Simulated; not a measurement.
# Simulated STM of Ta(110)-(2x1) missing row, part 4 of 4

What would an STM show on Ta(110)-(2x1) missing row at several biases?

Plane-wave DFT, PBE, built-in PAW (the session's first sound run).

So far, work function, upper face (eV): step 2 (relaxation, PBE) 3.74; step 3 (images and spectra, PBE) 3.76; step 4 (another functional: hamiltonian.xc = "lda") 4.03; step 5 (another functional: hamiltonian.xc = "r2scan") 3.73.

**7. The same run with other settings**

This step: plane-wave DFT, PBE, built-in PAW; Tersoff-Hamann images, but for the change named below.

Another changed input: it repeats the earlier run that gave the images with hamiltonian.pseudopotentials to kind: paw_fr, magnetization to noncollinear: true, spin_orbit: true, scf.eigensolver.kind to davidson and basis.precision to f64; its output block differs too.

Input file input.yaml:

```yaml
crystal:
  lattice:
    - [5.7330881731, 0.0, 0.0]
    - [0.9555146955, 2.7026036829, 0.0]
    - [0.0, 0.0, 24.0215703372]
  atoms:
    - { symbol: Ta, position: [0.0, 0.0, 0.3538486402] }
    - { symbol: Ta, position: [0.5, 0.0, 0.3538486402] }
    - { symbol: Ta, position: [0.25, 0.5, 0.4512828801] }
    - { symbol: Ta, position: [0.75, 0.5, 0.4512828801] }
    - { symbol: Ta, position: [-0.0057266208, 0.0459134694, 0.549458795] }
    - { symbol: Ta, position: [0.5057266208, -0.0459134694, 0.549458795] }
    - { symbol: Ta, position: [0.25, 0.5, 0.6328042972] }
kpoints:
  mp_grid: { grid: [12, 22, 1] }
hamiltonian:
  xc: pbe
  pseudopotentials: { kind: paw_fr }
scf:
  occupations: { method: fermi_dirac, width: 0.05 }
  convergence: { dr2_threshold: 1.0e-09 }
  n_extra_bands: 17
  eigensolver: { kind: davidson }
efield:
  axis: 3
  dipole_correction: true
  ramp_position: 0.97
  ramp_width: 0.06
output:
  band_densities: [{ e_range: [-0.5, 0] }, { e_range: [0, 0.5] }]
  write_potential: true
  write_density: true
  volumetric_format: npy
magnetization:
  noncollinear: true
  spin_orbit: true
basis:
  precision: f64
```

Started as:

```bash
> dft run input.yaml --threads 4 --pin off --max-ram 6144MiB --backend cpu --events-out ev --progress --plain --runs-dir out
```

Numbers of over 12 decimals in the logs are rounded to 6 here.

What it wrote:

```text
[...]
non-collinear run that drives no moment, with spin-orbit: no starting moment large enough to seed its density (crystal.atoms[].spin), no starting occupations that ask for one, no magnetisation constraint and no magnetic field, so the semilocal B_xc is pinned to zero
Crystal: 7 atoms, lattice volume = 372.197 Å³
Basis set: ecut = 420 eV, 7281 PW (Γ)
Bands: 108, of which v1, the nominal top of the filled ones, is band 91 counted from 1 (90 counted from 0)
Symmetry: 2 space group operations + 2 with time reversal
[...]
k-points: 134 of 264
Projection manifold: j_resolved (fully-relativistic pseudo-atomic orbitals)
[...]
SCF iter   1: F=—  HF=-69683.450887 eV  |F-HF|=—  |Δ(HF+E_count)|=         —  Δρ=4.03e-2  dr2=7.13e1  dr2_m=0.00e0 (ungated)  ethr=7.83e-2  |M|=0.00e0 ∫|m|=0.00e0 μB  |m|>n=0.0e0 m-floor=0.0e0 τ_xc=0.0e0  β_m=1.00  p=-0.000 e·Å  D=-2.24e-7 V/Å  ΔV_dip=0.00 eV  dr2_dipole=5.16e-1  V_vac-E_F(+/−)=7.36/7.36 eV  ⟨swp⟩=2.0  Hψ=83887  notcnv=0
[...]
spin=Noncollinear: LDOS preconditioning applied to the charge; magnetization (m_x, m_y, m_z) channels mix plain (no charge-response kernel on spin).
SCF iter   2: F=—  HF=-69681.151362 eV  |F-HF|=—  |Δ(HF+E_count)|=    2.30e0  Δρ=3.67e-2  dr2=8.18e1  dr2_m=0.00e0 (ungated)  ethr=7.83e-2  |M|=0.00e0 ∫|m|=0.00e0 μB  |m|>n=0.0e0 m-floor=0.0e0 τ_xc=0.0e0  β_m=0.75  p=0.352 e·Å  D=1.71e-1 V/Å  ΔV_dip=-4.11 eV  dr2_dipole=2.42e1  V_vac-E_F(+/−)=0.61/4.73 eV  ⟨swp⟩=5.5  Hψ=37469  notcnv=0  defer=19
[...]
SCF iter  13: F=-69677.953151 eV  HF=-69677.953151 eV  |F-HF|=3.20e-10  |Δ(HF+E_count)|=   3.20e-9  Δρ=2.38e-7  dr2=5.93e-10  dr2_m=0.00e0 (ungated)  ethr=4.28e-12 (applied; sched 1.67e-12)  |M|=0.00e0 ∫|m|=0.00e0 μB  |m|>n=0.0e0 m-floor=0.0e0 τ_xc=0.0e0  p=0.091 e·Å  D=4.42e-2 V/Å  ΔV_dip=-1.06 eV  dr2_dipole=7.43e-11  V_vac-E_F(+/−)=3.77/4.84 eV  ⟨swp⟩=5.1  Hψ=36734  notcnv=0  defer=1
SCF 1 converged in 13 iterations: F = -69677.953151 eV  dr2 = 5.93e-10
[...]
NSCF: frozen V_eff on 25 k-points
efield: sawtooth ramp at fractional position 0.9700 (kept from the solve that this one continues, or follows in the run), width 0.0600; the density the first Hamiltonian is built on has a dipole p = 0.091 e·Å; the dipole correction subtracts the counter field D = 4.42e-2 V/Å, which shifts the + side's vacuum level by -1.06 eV against the − side's; the planar-averaged density in the ramp window peaks in size at 6.2e-6 e/Å³
WARN: The input density's exchange-correlation potential varies sharply where the density is thin. Do not read a vacuum level from v_tot or v_xc, or from such a field of the output density. On a cell that repeats whose density bears no net charge and no dipole along the vacuum's axis use v_es (v_loc + v_h of the components); under efield.dipole_correction with no amplitude use v_es + v_field, which holds any external [...]
SCF converged after 13 iterations
Magnetization: |M| = 0.0000 μB,  M = (+0.0000, +0.0000, +0.0000) μB
Absolute magnetization: 0.0000 μB (∫|m|)
  site 0: m = (+0.0000, +0.0000, +0.0000) μB, |m| = 0.0000 μB  (R = 1.18 Å)
  site 1: m = (+0.0000, +0.0000, +0.0000) μB, |m| = 0.0000 μB  (R = 1.18 Å)
  site 2: m = (+0.0000, +0.0000, +0.0000) μB, |m| = 0.0000 μB  (R = 1.18 Å)
  site 3: m = (+0.0000, +0.0000, +0.0000) μB, |m| = 0.0000 μB  (R = 1.17 Å)
  site 4: m = (+0.0000, +0.0000, +0.0000) μB, |m| = 0.0000 μB  (R = 1.10 Å)
  site 5: m = (+0.0000, +0.0000, +0.0000) μB, |m| = 0.0000 μB  (R = 1.10 Å)
  site 6: m = (+0.0000, +0.0000, +0.0000) μB, |m| = 0.0000 μB  (R = 1.10 Å)
Free energy (F): -69677.953151 eV
[...]
Internal energy: -69677.868602 eV  (E = F + TS)
E sigma→0 (E₀):  -69677.910877 eV
Entropy (-TS):   -0.084549 eV (-12.078 meV/atom)
Fermi energy:    3.657724 eV
Dipole field:    D = 0.044158 V/Å  (p = 0.090829 e·Å, saw-weighted, corrected)
Work function:   Φ+ = 3.7750 eV   Φ− = 4.8357 eV
[...]
--- Band table (eV; the first three rows and the last of 134) ---
  k-point 0: bands = [... 87 lower, 3.4746, 3.8302, 3.8302, 3.8952, 3.8952, 4.0566, 4.0566, 4.2862, ... 13 higher]
  k-point 1: bands = [... 87 lower, 3.4951, 3.7492, 3.7678, 3.8966, 3.9180, 4.0369, 4.0804, 4.2084, ... 13 higher]
  k-point 2: bands = [... 87 lower, 3.4876, 3.6225, 3.6746, 3.8760, 3.8968, 3.9482, 3.9752, 4.1627, ... 13 higher]
  k-point 133: bands = [... 87 lower, 3.1202, 3.7419, 3.7419, 3.8068, 3.8068, 4.1693, 4.1693, 4.2882, ... 13 higher]
--- Band densities, each state counted as filled ---
  window                                       electrons  max residual (eV)  cut levels
  e_range: [-0.5, 0]                            5.575758             7.2e-6           0
  e_range: [0, 0.5]                             4.090909             4.5e-4           0
```

Elapsed: 4.7 min, on 4 threads of AMD EPYC 9R45, shared host; peak memory 5.3 GiB; 19 min of CPU time.

Numbers from this step:

- energy at zero smearing: -69677.9109 eV
- work function, upper face: 3.775 eV
- work function, lower face: 4.836 eV
- dipole along the normal: 0.09083 e·Å
- decay constant at -0.5 V: 1.030 Å⁻¹
- decay constant at +0.5 V: 0.9965 Å⁻¹
- step between the vacuum levels: -1.061 eV

Tip height over the top atom over a1 and a2. Constant current at the density 1.461e-04 e/Å^3, sample bias -0.5 V.

Ten even steps from '0' (3.00 Å) to '9' (3.72 Å):
```
67899999876532000235
68899999876532000235
68899999876532000235
68899999876532000235
68899999876532000235
68899999876531000235
68899999876531000235
68899999876531000235
68899999876531000235
67899999876532000235
67899999886532000135
67899999886532000135
67899999886532000135
67899999886532000135
67899999886532000235
67899999886532000235
67899999886532000235
67899999886532000235
67899999876532000235
67899999876532000235
```
Columns: a1 from 0 to 0.95; rows upwards: a2 from 0 to 0.95.

Tip height over the top atom over a1 and a2. Constant current at the density 1.823e-04 e/Å^3, sample bias +0.5 V.

Values in Å, 12 rows by 16 columns, each cell a mean:
```
3.50 3.62 3.70 3.75 3.77 3.75 3.70 3.61 3.47 3.30 3.09 2.89 2.78 2.91 3.12 3.32
3.50 3.61 3.70 3.75 3.77 3.75 3.70 3.61 3.47 3.30 3.10 2.89 2.78 2.90 3.11 3.31
3.49 3.61 3.69 3.74 3.76 3.74 3.69 3.61 3.46 3.30 3.10 2.89 2.78 2.90 3.10 3.30
3.48 3.60 3.68 3.73 3.75 3.73 3.68 3.60 3.46 3.29 3.10 2.89 2.79 2.90 3.10 3.30
3.48 3.60 3.68 3.73 3.74 3.72 3.67 3.59 3.45 3.29 3.09 2.89 2.79 2.90 3.10 3.30
3.48 3.60 3.68 3.72 3.74 3.72 3.67 3.59 3.44 3.28 3.08 2.88 2.79 2.91 3.11 3.30
3.49 3.60 3.68 3.73 3.74 3.72 3.67 3.58 3.44 3.27 3.07 2.88 2.79 2.92 3.12 3.31
3.50 3.61 3.69 3.73 3.75 3.72 3.67 3.58 3.43 3.27 3.07 2.87 2.79 2.93 3.13 3.32
3.51 3.62 3.70 3.74 3.75 3.73 3.67 3.59 3.44 3.27 3.07 2.87 2.79 2.93 3.13 3.33
3.51 3.63 3.71 3.75 3.76 3.74 3.68 3.59 3.44 3.27 3.07 2.87 2.79 2.93 3.14 3.33
3.51 3.63 3.71 3.76 3.77 3.75 3.69 3.60 3.45 3.28 3.08 2.87 2.79 2.92 3.13 3.33
3.51 3.63 3.71 3.76 3.77 3.75 3.70 3.61 3.46 3.29 3.09 2.88 2.78 2.92 3.13 3.32
```
Columns: a1 from 0 to 0.95; rows upwards: a2 from 0 to 0.95.

```csv
quantity,this run,earlier run,difference
"work function, upper face (eV)",3.775,3.755,0.019
"work function, lower face (eV)",4.836,4.836,-2.9e-5
dipole along the normal (e·Å),0.09083,0.09250,-0.0017
decay constant at -0.5 V (Å⁻¹),1.030,1.024,0.0060
"corrugation at -0.5 V, setpoint from 3.5 Å (Å)",0.7120,0.7244,-0.012
decay constant at +0.5 V (Å⁻¹),0.9965,0.9968,-3.0e-4
"corrugation at +0.5 V, setpoint from 3.5 Å (Å)",1.008,1.026,-0.019
```

What moves beyond 0.01 in its unit (for the dipole 0.5 % and 5e-5 e·Å, for corrugations under 0.1 Å a tenth of their size): dipole along the normal (-0.00167 e·Å), work function, upper face (+0.0195 eV), corrugation at +0.5 V, setpoint from 3.5 Å (-0.0186 Å) and corrugation at -0.5 V, setpoint from 3.5 Å (-0.0124 Å).

**8. Results**

```json
{"work function": "3.76 eV", "filled states, sample bias -0.1 V, setpoint the mean density at 3.5 Å": "corrugation 0.88 Å, highest 1.4 Å off the nearest upper atom (Ta)", "filled states, sample bias -0.5 V, setpoint the mean density at 3.5 Å": "corrugation 0.72 Å, highest over Ta", "filled states, sample bias -1 V, setpoint the mean density at 3.5 Å": "corrugation 0.72 Å, highest over Ta", "empty states, sample bias +0.1 V, setpoint the mean density at 3.5 Å": "corrugation 1.0 Å, highest 1.4 Å off the nearest upper atom (Ta)", "empty states, sample bias +0.5 V, setpoint the mean density at 3.5 Å": "corrugation 1.0 Å, highest 1.4 Å off the nearest upper atom (Ta)", "empty states, sample bias +1 V, setpoint the mean density at 3.5 Å": "corrugation 1.2 Å, highest 1.4 Å off the nearest upper atom (Ta)"}
```

**Reading.** The bright spots lie over a site between the upper atoms or, by bias and height, over Ta in the filled states and over a site between the upper atoms in the empty states, with corrugations from 0.72 to 1.2 Å. Between 3 and 5 Å the density falls as exp(−2κz) with κ from 0.93 to 1.05 Å⁻¹, so the current drops by a factor of 6.5 to 8.2 per ångström. Windows of 0.1 eV or less hold few states of the mesh, so their images are sensitive to sampling. The Tersoff-Hamann model takes an s-wave tip and leaves out forces between tip and sample. The in-plane cell was held at the value typed in, not relaxed. Spin-orbit coupling enters in a check alone.

[Logs are printed without paths, hosts, clocks, repeated set-up lines and the standing remarks that a program may print on its own settings, such as how far it seeks lower states.]

[Hosts, paths, dates, database ids (printed as entryN), source tags and the programs' standing remarks are cut or masked in the printed files.]
